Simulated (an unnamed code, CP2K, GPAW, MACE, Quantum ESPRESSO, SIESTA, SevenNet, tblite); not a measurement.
# Random packing of Ge3N4 (70 atoms) in GPAW, part 2 of 2

Wanted: GPAW inputs and outputs for random packing of Ge3N4 (70 atoms), checked against a plane-wave reference.

Program: GPAW 26.7.0; the method stands at each step. Banners, paths, timers and routine set-up lines are dropped from the logs unmarked, and long logs keep their key lines alone; longer cuts are marked.

So far. Step 3 (PBE, plane waves 550 eV): The run ends at a pressure of -13.99 GPa, with forces up to 3.9 eV/Å. Step 4 (PBE, LCAO sz(dzp), h 0.18 Å): Against the first run (23 %), the force difference from the reference is 72 %, with 280 basis functions against 910: the smaller basis costs accuracy.

### Step 5. PBE, LCAO szp(dzp), h 0.18 Å

Method: Kohn-Sham DFT, PBE, PAW, atomic orbitals (szp(dzp)).

Contents of run.py:

```python
import numpy as np
from ase.io import read
from gpaw import GPAW, FermiDirac

atoms = read("structure.xyz")
atoms.calc = GPAW(
    mode="lcao",
    basis="szp(dzp)",
    h=0.18,
    xc="PBE",
    kpts={"size": (1, 1, 1), "gamma": True},
    occupations=FermiDirac(0.05),
    maxiter=200,
    symmetry={"point_group": False},
    txt="gpaw.txt",
)
energy = atoms.get_potential_energy(force_consistent=True)
forces = atoms.get_forces()
print(f"energy {energy:.6f} eV")
print("forces (eV/A)")
for i, (a, f) in enumerate(zip(atoms, forces)):
    print(f"{i:4d} {a.symbol:2s} {f[0]:10.5f} {f[1]:10.5f} {f[2]:10.5f}")
print(f"Fermi level {atoms.calc.get_fermi_level():.4f} eV")
for k in range(len(atoms.calc.get_ibz_k_points())):
    for s in range(atoms.calc.get_number_of_spins()):
        e = atoms.calc.get_eigenvalues(kpt=k, spin=s)
        n = np.searchsorted(e, atoms.calc.get_fermi_level())
        print(f"k {k} spin {s} levels about the Fermi level:", np.round(e[max(n - 6, 0):n], 4).tolist(), "|", np.round(e[n:n + 6], 4).tolist())
```

Contents of structure.xyz:

```xyz
70
Lattice="9.94600 0.00000 0.00000 0.00000 9.94600 0.00000 0.00000 0.00000 9.94600" Properties=species:S:1:pos:R:3 pbc="T T T"
[... 70 atom lines left out: the same atoms as in the first run ...]
```

Launch:

```console
$ OMP_NUM_THREADS=1 python run.py > output.txt
```

The log of the run:

```text
energy -315.995095 eV
forces (eV/A)
   0 Ge   -0.24996    3.05324   -2.11984
   1 Ge   -2.69359   -0.54465   -0.39654
   2 Ge    0.23078    0.37189    0.99084
   3 Ge    2.15806    0.15726    2.51938
   4 Ge   -0.08658   -1.19370   -0.97872
   5 Ge    0.73304    1.70273   -1.75372
   6 Ge   -0.81597   -1.75721    2.00502
   7 Ge    1.13612    0.69814    0.47775
   8 Ge    1.60336    1.32411    0.96404
   9 Ge    0.59406    2.02863   -2.48726
  10 Ge   -1.66626   -1.30232   -0.49888
  11 Ge    2.52791    1.11390   -0.31698
  12 Ge   -0.53925   -1.69766    3.16300
  13 Ge   -1.13970    0.35361   -0.25929
  14 Ge    0.15322    1.16532    1.87928
  15 Ge   -1.08581   -1.05255    0.89224
  16 Ge   -0.59718    2.42717   -1.17468
  17 Ge   -0.61218   -0.29493    1.03758
  18 Ge    2.21274    0.30623    1.23299
  19 Ge    1.02206   -1.53147   -0.88851
  20 Ge   -1.42441   -3.01373   -2.00843
  21 Ge    1.06164    1.30996   -0.90219
  22 Ge    2.55735    2.99323   -1.27208
  23 Ge    0.13166   -1.94336    0.27605
[...]
62 N    -1.84046    0.81862   -0.09806
  63 N     0.54542   -1.26284    0.36414
  64 N     0.69329    1.01990   -1.23131
  65 N    -0.69504   -0.51303    1.42804
  66 N    -1.13237    0.66680    0.35855
  67 N     0.64214   -0.29103   -0.83735
  68 N    -1.38448   -0.42982   -1.58212
  69 N     0.94731   -3.76981    0.54359
Fermi level 5.7388 eV
k 0 spin 0 levels about the Fermi level: [5.4702, 5.4956, 5.5743, 5.5893, 5.7026, 5.7296] | [5.7625, 5.7771, 5.8643, 5.8667, 5.945, 5.954]
```

gpaw.txt:

```text
Input parameters:
  mode=LCAO(),
  basis={'default': 'szp(dzp)'},
  h=0.18,
  kpts=MonkhorstPack(size=(1, 1, 1), gamma=True),
  maxiter=200,
  occupations=Occupations(name='fermi-dirac', width=0.05, fixmagmom=False),
  symmetry=Symmetry(point_group=False),
  xc=XC(name='PBE')
Unit cell  # Å
| periodic |        x |        y |        z |  lengths |    angles |
[... lines left out ...]
  Fermi-Dirac:
[... lines left out ...]
convergence criteria:
- Maximum [total energy] change in last 3 cyles: 0.0005 eV / valence electron
[... lines left out ...]
Converged in 28 steps
[... lines left out ...]
  Free energy:    -315.995095
  Extrapolated:   -315.805515
dipole moment: (-68.399476, 3.403565, -72.531520)  # |e|*Ang
Fermi level: 5.739
Eigenvalues  # (at kpt = [0.000, 0.000, 0.000])
| band index |      eig [eV] | occ [0-2] |
|------------|---------------|-----------|
|          0 |       -11.885 |     2.000 |
|        ... |               |           |
|        152 |         5.371 |     1.999 |
|        153 |         5.466 |     1.991 |
[...]
|        167 |         6.066 |     0.003 |
|        ... |               |           |
|        195 |         7.982 |     0.000 |
Gap: 0.033 eV
Transition (v -> c):
  (s=0, k=0, n=159, [0.00, 0.00, 0.00]) -> (s=0, k=0, n=160, [0.00, 0.00, 0.00])
No difference between direct/indirect transitions
```

Hardware: 1 thread of Intel Xeon Platinum 8375C at 2.90GHz (Ice Lake), shared host.

Against the reference:

| Quantity | Value |
| --- | --- |
| r.m.s. force component | 1.318 eV/Å |
| r.m.s. difference of force components | 438.3 meV/Å |
| longest difference of force vectors | 1201 meV/Å |
| force difference over r.m.s. force | 38.17 % |
| slope of forces against the reference's | 1.086 |
| correlation of force components | 0.946 |

This is a coarse setting, run to see what it loses.

Against the first run (23 %), the force difference from the reference is 38 %, with 630 basis functions against 910: the smaller basis costs accuracy.

### Step 6. Side by side

Differences are against the plane-wave reference, forces as r.m.s. over components; share is that over the reference's r.m.s. force, slope the least-squares factor from reference forces to these. Total energies of different programs have different zeros and aren't compared.

```tsv
run	Δ force, r.m.s. (meV/Å)	share (%)	slope	Δ pressure (GPa)	cores
reference	-	-	-	-	4
GPAW PBE, LCAO dzp, h 0.18 Å	264	23.0	1.059	-	1
GPAW PBE, plane waves 550 eV	101	8.77	1.025	-8.48	2
GPAW PBE, LCAO sz(dzp), h 0.18 Å (coarse)	828	72.1	1.159	-	1
GPAW PBE, LCAO szp(dzp), h 0.18 Å (coarse)	438	38.2	1.086	-	1
```

Rows marked coarse were listed beforehand as settings not expected to be converged; some can still land near the reference.

### Step 7. What came out

| Property | Result |
| --- | --- |
| nearest in forces | GPAW PBE, plane waves 550 eV, 8.8 % |

**Reading.** PBE on plane waves or a grid with other potentials, cutoffs or grids, coarse settings apart, differs from the reference by 8.8 % (GPAW PBE, plane waves 550 eV) of the r.m.s. force; potentials, valence shells or grid differ, and the table alone doesn't part them. The PBE run in local orbitals, coarse settings apart, differs by 23 % (GPAW PBE, LCAO dzp, h 0.18 Å); basis, grid and potentials can all enter. Runs with settings chosen to be coarse differ by 38 % (GPAW PBE, LCAO szp(dzp), h 0.18 Å) to 72 % (GPAW PBE, LCAO sz(dzp), h 0.18 Å), their programs' other errors included. In pressure, GPAW PBE, plane waves 550 eV misses by -8.5 GPa, at the same functional. The potentials hold different valence shells: 620 electrons in the reference, 320 in GPAW; this bears on differences. GPAW's setups keep the filled d shell of Ge in the core. The reference's pressure of -5.5 GPa belongs to a cell and atoms that aren't relaxed at this level. The electronic-structure runs sample only Γ, in a cell whose shortest periodic width is 10 Å, which is coarse for a cell with partly filled levels.

[Also dropped from logs without a mark: logging warnings of Python, and SIESTA's first energy breakdown and zero terms.]

[Logs are printed without paths, hosts, clocks, repeated set-up lines and the standing remarks that a program may print on its own settings, such as how far it seeks lower states.]

[Hosts, paths, dates, database ids (printed as entryN), source tags and the programs' standing remarks are cut or masked in the printed files.]

[This study's Quantum ESPRESSO runs used version 7.5.]
